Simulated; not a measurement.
# Barriers and T(E) in SiC/AlN/HfN, part 4 of 7

Aim: where the metal's Fermi level sits in the semiconductor's gap in SiC/AlN/HfN, and what the stack passes. The semiconductor is SiC zinc blende(111), undoped, with its far face capped by hydrogen, and the metal is HfN rock salt(111), with AlN wurtzite(0001) between them (whole bilayers). After relaxation the nearest pair at the metal is Hf–Al at 3.00 Å, at a slant. The common net has a side of 3.097 Å, which strains the semiconductor by +0.0 %, the layer between by -1.1 % and the metal by -3.3 %, against typed lattice constants near PBE's. The first steps treat the bulk crystals alone.

PBE DFT, plane waves, PAW files (the session's first sound run).

So far. Step 4 (Relaxing the interfaces): The largest force component on a free atom ends at 0.020 eV/Å. At one or more of this run's solves the program warned of density in the dipole ramp over its bound, where dipole, forces and levels can be off.

## (5) T(E) from the semiconductor into the metal, atomic planes in the barrier 4, gap between the electrodes 7.46 Å

This step: PBE DFT, plane waves, PAW files; ballistic transmission by layer matching between semi-infinite leads.

System of this step: SiC/AlN/HfN. The cell holds 32 atoms: 7 C, 7 Si, 8 N, 2 Al, 7 Hf and 1 H. Its edges and angles: a = 3.097 Å, b = 3.097 Å, c = 54.614 Å, α = 90.0°, β = 90.0°, γ = 120.0°. Regions: left electrode, 14 atoms (7 C and 7 Si); barrier, 4 atoms (2 N and 2 Al); right electrode, 13 atoms (7 Hf and 6 N). Vacuum lies along c.

The semiconductor is one lead and the metal the other. The lead's open channels mark its band edges against the Fermi level.

File input.yaml:

```yaml
crystal:
  lattice:
    - [3.097, 0.0, 0.0]
    - [-1.5485, 2.6820806755, 0.0]
    - [0.0, 0.0, 54.6141895754]
  atoms:
    - { symbol: C, position: [0.66666667, 0.33333333, 0.1483131044] }
    - { symbol: Si, position: [0.0, 0.0, 0.1598871905] }
    - { symbol: C, position: [0.0, 0.0, 0.1946137536] }
    - { symbol: Si, position: [0.33333333, 0.66666667, 0.2061878397] }
    - { symbol: C, position: [0.33333333, 0.66666667, 0.2409144027] }
    - { symbol: Si, position: [0.66666667, 0.33333333, 0.2524884889] }
    - { symbol: C, position: [0.66666667, 0.33333333, 0.2872150519] }
    - { symbol: Si, position: [0.0, 0.0, 0.298789138] }
    - { symbol: C, position: [0.0, 0.0, 0.333515701] }
    - { symbol: Si, position: [0.33333333, 0.66666667, 0.3450897872] }
    - { symbol: C, position: [0.33333333, 0.66666667, 0.3798163502] }
    - { symbol: Si, position: [0.66666667, 0.33333333, 0.3913904364] }
    - { symbol: C, position: [0.66666667, 0.33333333, 0.4264298143] }
    - { symbol: Si, position: [0.0, 0.0, 0.4370766167] }
    - { symbol: "N", position: [0.0, 0.0, 0.4703587848] }
    - { symbol: Al, position: [0.33333333, 0.66666667, 0.4826067839] }
    - { symbol: "N", position: [0.33333333, 0.66666667, 0.5168658734] }
    - { symbol: Al, position: [0.0, 0.0, 0.5295757759] }
    - { symbol: Hf, position: [0.33333333, 0.66666667, 0.5736799209] }
    - { symbol: "N", position: [0.66666667, 0.33333333, 0.5988841669] }
    - { symbol: Hf, position: [0.0, 0.0, 0.6232520732] }
    - { symbol: "N", position: [0.33333333, 0.66666667, 0.6481096841] }
    - { symbol: Hf, position: [0.66666667, 0.33333333, 0.6729672949] }
    - { symbol: "N", position: [0.0, 0.0, 0.6978249057] }
    - { symbol: Hf, position: [0.33333333, 0.66666667, 0.7226825165] }
    - { symbol: "N", position: [0.66666667, 0.33333333, 0.7475401273] }
    - { symbol: Hf, position: [0.0, 0.0, 0.7723977381] }
    - { symbol: "N", position: [0.33333333, 0.66666667, 0.7972553489] }
    - { symbol: Hf, position: [0.66666667, 0.33333333, 0.8221129598] }
    - { symbol: "N", position: [0.0, 0.0, 0.8469705706] }
    - { symbol: Hf, position: [0.33333333, 0.66666667, 0.8718281814] }
    - { symbol: H, position: [0.66666667, 0.33333333, 0.1281718186] }
kpoints:
  mp_grid: { grid: [12, 12, 1] }
scf:
  occupations: { method: fermi_dirac, width: 0.1 }
  max_iter: 150
hamiltonian:
  xc: pbe
efield:
  axis: 3
  dipole_correction: true
output:
  transmission:
    kmesh: [18, 18]
    e_range: [-2.5, 2.5]
    de: 0.05
    leads: [[5, 7], [24, 26]]
  dos: { projected: true, e_range: [-6, 5], de: 0.05 }
  write_potential: true
  write_density: true
  volumetric_format: npy
  elf: true
```

On the command line:

```sh
$ dft run input.yaml --threads 4 --pin off --max-ram 16384MiB --backend cpu --events-out ev --progress --plain --runs-dir out
```

Numbers of over 12 decimals in the logs are rounded to 6 here.

The log of the run:

```text
[...]
Crystal: 32 atoms, lattice volume = 453.648 Å³
Basis set: ecut = 420 eV, 8823 PW (Γ)
Bands: 175, of which v1, the nominal top of the filled ones, is band 143 counted from 1 (142 counted from 0)
Symmetry: 6 space group operations
[...]
k-points: 19 of 144 (time reversal used)
[...]
SCF iter   1: F=—  HF=-120446.990579 eV  |F-HF|=—  |Δ(HF+E_count)|=         —  Δρ=1.27e-2  dr2=1.55e2  ethr=1.77e-3  p=-0.027 e·Å  D=-1.07e-2 V/Å  ΔV_dip=0.58 eV  dr2_dipole=1.75e2  V_vac-E_F(+/−)=4.94/4.40 eV  ⟨swp⟩=7.0  Hψ=14539  notcnv=0  defer=186
[...]
SCF iter  16: F=-120446.013547 eV  HF=-120446.013547 eV  |F-HF|=1.72e-9  |Δ(HF+E_count)|=   9.55e-9  Δρ=6.81e-7  dr2=5.97e-9  ethr=3.51e-11  p=-0.083 e·Å  D=-3.32e-2 V/Å  ΔV_dip=1.82 eV  dr2_dipole=7.81e-10  V_vac-E_F(+/−)=4.53/2.74 eV  ⟨swp⟩=18.6  Hψ=13702  notcnv=0
[...]
SCF 1 converged in 16 iterations: F = -120446.013547 eV  dr2 = 5.97e-9
[...]
transmission: 161 of 1591 steps passed
transmission: 321 of 1591 steps passed
[...]
transmission: 1591 of 1591 steps passed
WARN: The output density's exchange-correlation potential varies sharply where the density is thin. Do not read a vacuum level from v_tot or v_xc, or from such a field of the output density. On a cell that repeats whose density bears no net charge and no dipole along the vacuum's axis use v_es (v_loc + v_h of the components); under efield.dipole_correction with no amplitude use v_es + v_field, which holds any externa [...]
SCF converged after 16 iterations
Free energy (F): -120446.013547 eV
[...]
Internal energy: -120445.822145 eV  (E = F + TS)
E sigma→0 (E₀):  -120445.917846 eV
Entropy (-TS):   -0.191402 eV (-5.981 meV/atom)
Fermi energy:    11.961306 eV
Dipole field:    D = -0.033225 V/Å  (p = -0.083295 e·Å, saw-weighted, corrected)
Work function:   Φ+ = 4.5328 eV (in doubt: plateau slope 1.2e-1 eV/Å)   Φ− = 2.7354 eV
[...]
--- Band table (eV; the first three rows and the last of 19) ---
  k-point 0: bands = [... 139 lower, 11.1247, 11.5186, 11.9612, 12.0809, 12.0809, 12.4865, 12.4865, 12.5255, ... 28 higher]
  k-point 1: bands = [... 139 lower, 11.2070, 11.4732, 11.7201, 12.0678, 12.2876, 12.3117, 12.6192, 12.6726, ... 28 higher]
  k-point 2: bands = [... 139 lower, 10.6582, 11.1227, 11.6556, 11.9452, 12.2436, 12.6786, 12.8228, 12.8823, ... 28 higher]
  k-point 18: bands = [... 139 lower, 11.7761, 12.0444, 12.9806, 13.0014, 13.0158, 13.2331, 13.6357, 13.6545, ... 28 higher]
--- Transmission ---
  basis      : 73 plane waves across, 43 finite elements along
  points     : 37, standing for a mesh of 18 x 18
  energies   : 101 from -2.500000 to 2.500000 eV about the Fermi level, 0.050000 eV apart; the leads are filled to 0.000000 eV, and channels, transmission and decay are at 0.000000 eV
  crystal 0  : C1Si1, at the sites [5, 7], period 2.5287 Å, over 15.17 Å; its Hamiltonian steps by up to 127.5 meV: too much for a lead, lay more layers or, if its atoms are ordered, name the step of that order
    offset         : up to 0.0000 Å between an atom of the period and one for which it stands
    channels       : 2.777778e-2 a spin
    conductance    : none, the energies end too early or step too widely for 300 K: set another output.transmission.e_range or a lower de, or, where they end at an eighth of basis.ecutwfc, a higher one
    slowest decay  : 0.0638 /Å at (0.4444, 0.0556)
  crystal 1  : Hf1N1, at the sites [24, 26], period 2.7152 Å, over 14.93 Å; its Hamiltonian steps by up to 28.8 meV: too much for a lead, lay more layers or, if its atoms are ordered, name the step of that order
[...]
channels       : 1.185185e0 a spin
[...]
slowest decay  : 0.3977 /Å at (0.3333, 0.3333)
  junction   : crystal 0 to crystal 1, 16.95 to 39.30 Å
    transmission   : 1.140183e-4 a spin
[...]
```

Wall time 3.5 min (4 threads of Arm Neoverse V1, shared host); peak memory 2.9 GiB; 14 min of CPU time.

The column dr2 measures how far the density is from self-consistency, as an energy; F and HF (Harris–Foulkes) agree once it is small.

Numbers from this step:

| Quantity | Value |
| --- | --- |
| free energy | -120446.0135 eV |
| Fermi energy | 11.96 eV |
| level to which the leads are filled | 0 eV from the Fermi level |
| transmission at the Fermi level (a spin, zone mean) | 1.14e-4 |
| channels of the lower lead | 0.02778 |
| channels of the upper lead | 1.185 |
| potential step in the lower lead | 127.5 meV |
| potential step in the upper lead | 28.8 meV |

One spin. The transmission, zone mean by energy, zero at the Fermi level:

energy (eV), transmission, zone mean and a bar:
```
    -2.50      0.002 
    -2.35      0.001 
    -2.25      0.001 
    -2.10      0.000 
    -1.95      0.000 
    -1.80      0.000 
    -1.70      0.000 
    -1.55      0.000 
    -1.40      0.000 
    -1.30      0.000 
    -1.15      0.000 
    -1.00      0.000 
    -0.90      0.000 
    -0.75      0.000 
    -0.60      0.000 
    -0.45      0.000 
    -0.35      0.000 
    -0.20      0.000 
    -0.05      0.000 
     0.00      0.000 
     0.05      0.000 
     0.20      0.000 
     0.35      0.001 
     0.45      0.002 
     0.60      0.004 
     0.75      0.007 #
     0.90      0.015 ##
     1.00      0.026 ###
     1.15      0.045 ######
     1.30      0.064 ########
     1.40      0.066 ########
     1.55      0.074 #########
     1.70      0.083 ###########
     1.80      0.086 ###########
     1.95      0.086 ###########
     2.10      0.103 #############
     2.25      0.126 ################
     2.35      0.171 ######################
     2.50      0.234 ##############################
```

One spin. Open channels, zone mean against energy, zero at the Fermi level:

```
energy (eV)  lower lead  upper lead
     -2.400       0.769       0.324
     -2.200       0.620       0.417
     -2.000       0.435       0.417
     -1.800       0.287       0.528
     -1.600      0.0648       0.620
     -1.400           0       0.694
     -1.200           0       0.694
     -1.000           0       0.864
     -0.800           0       0.957
     -0.600           0        1.07
     -0.400           0        1.07
     -0.200           0        1.09
      0.000      0.0278        1.19
      0.200      0.0648        1.35
      0.400       0.120        1.52
      0.600       0.176         1.5
      0.800       0.213        1.57
      1.000       0.306        1.59
      1.200       0.343        1.57
      1.400       0.361        1.63
      1.600       0.509        1.67
      1.800       0.565        1.69
      2.000       0.602        1.67
      2.200       0.639        1.79
      2.400       0.843        1.99
```

Transmission over k1 and k2. At 0.0000 eV from the Fermi level.

Values in units of 1e-3, 12 rows by 16 columns, each cell a mean:
```
0.3 2.4 0.0 0.0 0.0 0.0 0.0 0.0 2.7 0.0 0.0 0.0 0.0 0.0 0.0 0.0
0.0 0.0 0.0 0.0 0.0 0.0 0.0 0.0 0.0 0.0 0.0 0.0 0.0 0.0 0.0 0.0
0.0 0.0 0.0 0.0 0.0 0.0 0.0 0.0 0.0 0.0 0.0 0.0 0.0 0.0 0.0 0.0
0.0 0.0 0.0 0.0 0.0 0.0 0.0 0.0 0.0 0.0 0.0 0.0 0.0 0.0 0.0 0.0
0.0 0.0 0.0 0.0 0.0 0.0 0.0 0.0 0.0 0.0 0.0 0.0 0.0 0.0 0.0 0.0
2.3 2.4 0.0 0.0 0.0 0.0 0.0 0.0 0.0 0.0 0.0 0.0 0.0 0.0 0.0 2.7
0.0 0.0 0.0 0.0 0.0 0.0 0.0 0.0 0.0 0.0 0.0 0.0 0.0 0.0 0.0 0.0
0.0 0.0 0.0 0.0 0.0 0.0 0.0 0.0 0.0 0.0 0.0 0.0 0.0 0.0 0.0 0.0
0.0 0.0 0.0 0.0 0.0 0.0 0.0 0.0 0.0 0.0 0.0 0.0 0.0 0.0 0.0 0.0
0.0 0.0 0.0 0.0 0.0 0.0 0.0 0.0 0.0 0.0 0.0 0.0 0.0 0.0 0.0 0.0
0.0 0.0 0.0 0.0 0.0 0.0 0.0 0.0 1.3 0.0 0.0 0.0 0.0 0.0 0.0 1.3
1.9 0.0 0.0 0.0 0.0 0.0 0.0 0.0 3.3 0.0 0.0 0.0 0.0 0.0 0.0 1.3
```
Columns: k1 (b1) from -0.5 to 0.444; rows upwards: k2 (b2) from -0.5 to 0.444.

Projected DOS an atom over height of the atomic layer and energy from the Fermi level. Layers: H C Si C Si C Si C Si C Si C Si C Si N Al N Al Hf N Hf N Hf N Hf N Hf N Hf N Hf; projections on atoms miss part of the total, and the computed bands can run out at the top of the range; a column is the mean of 2 neighbouring layers, the last of those left over.

Ten even steps from '_' (0.00 states/eV) to '@' (1.33 states/eV), each cell a mean:
```
__............____--++++++==++::
................__--++********++
..::::::::::::::::++++==++==++**
..::::::::::::::::**++====++====
__..........::::::====++++++++**
__................--==--::----++
__________........----::::------
__________________==::--::::----
__________________::::::::::::--
__________________::::..::::..**
__________________::..::..::..++
__________________::..........==
__________________--......__..::
..________________++..__....::--
..::::::::..____..==..__________
::--------::..____..____________
::====--====::__::______________
::==--==--====..==____........__
::==--==----==----..------------
::--==--==--==++==::++========++
::::--::::----++++::@@@@@@@@@@@@
::::::::------++--::%%@@@@@@@@**
```
Columns: height of the atomic layer (Å) from 7.55 to 46.9 (not evenly spaced); rows upwards: energy from the Fermi level (eV) from -6 to 5.

Valence density in the ca plane at fractional y = 0.667, with atoms of Si and C and Al and N and Hf within 0.2 Å of it. It is the smooth field of the valence electrons, not physical close to the nuclei.

Values in e/Å³, 5 rows by 16 columns, each cell a mean:
```
0.0 0.0 0.0 0.0 0.0 0.0 0.1 0.5 0.6 0.3 0.5 0.2 0.2 0.3 0.3 0.7
0.0 0.0 0.0 0.0 0.0 0.0 0.1 0.3 0.4 0.2 0.5 0.2 0.4 0.4 0.2 0.5
0.0 0.0 0.0 0.0 0.0 0.0 0.0 0.1 0.1 0.1 0.3 0.4 1.1 0.9 0.1 0.1
0.0 0.0 0.0 0.0 0.0 0.0 0.0 0.1 0.1 0.1 0.2 0.4 1.4 1.0 0.1 0.1
0.0 0.0 0.0 0.0 0.0 0.0 0.0 0.2 0.3 0.2 0.5 0.3 0.6 0.6 0.2 0.3
```
Columns run along c (16.0 Å, from fractional 0.01 to 0.30 of the cell), rows up along a (3.1 Å). Atoms in or near the plane, at fractional coordinates: Si at (0.21, 0.33), C at (0.24, 0.33).

ELF in the ca plane at fractional y = 0.667, with atoms of Si and C and Al and N and Hf within 0.2 Å of it. It is the smooth field of the valence electrons, not physical close to the nuclei.

Ten even steps from '0' (0.02) to '9' (0.90), each cell a mean:
```
43467762013554346899732578741112322466421136
43467752012443346899832578741012211477421246
32468863246886323678622467731357763343122214
11257634787897300233311244103788985211378731
00132225995267300000000110004984486201699961
00132225994157300000000100004983386201798961
11256534787787300123211233103788885211478741
22368863357887323577521467621467874342123213
```
Columns run along c (16.0 Å, from fractional 0.31 to 0.60 of the cell), rows up along a (3.1 Å). Atoms in or near the plane, at fractional coordinates: Si at (0.35, 0.33), C at (0.38, 0.33), Al at (0.48, 0.33), N at (0.52, 0.33), Hf at (0.57, 0.33).

Electrostatic potential energy in the ca plane at fractional y = 0.667, with atoms of Si and C and Al and N and Hf within 0.2 Å of it. With pseudopotentials it is smooth inside the atoms' cores, unlike the true potential.

Ten even steps from '0' (-35 eV) to '9' (16 eV), each cell a mean:
```
99999999999999999999987788998899999877789887
99999999999999999999887778998899999876789877
99999999999999999999988889998778999888899988
99999999999999999999999999986324786568999999
99999999999999999999999999972000571017999999
99999999999999999999999999972000560017999999
99999999999999999999999999985213785358999999
99999999999999999999998889998777899888899988
```
Columns run along c (16.0 Å, from fractional 0.01 to 0.30 of the cell; values clipped at the 3rd and 97th percentile), rows up along a (3.1 Å). Atoms in or near the plane, at fractional coordinates: Si at (0.21, 0.33), C at (0.24, 0.33).

The semiconductor's channels close between -1.55 and -0.15 eV. In the worse lead the potential repeats within 128 meV, which the program flags as too much for a lead, so a field runs through the lead, as a polar stacking gives, or the lead is short. At one or more of this run's solves the program warned of density in the dipole ramp over its bound, where dipole, forces and levels can be off.

(Part 4 of 7 ends here.)

[Logs are printed without paths, hosts, clocks, repeated set-up lines and the standing remarks that a program may print on its own settings, such as how far it seeks lower states.]

[Hosts, paths, dates, database ids (printed as entryN), source tags and the programs' standing remarks are cut or masked in the printed files.]
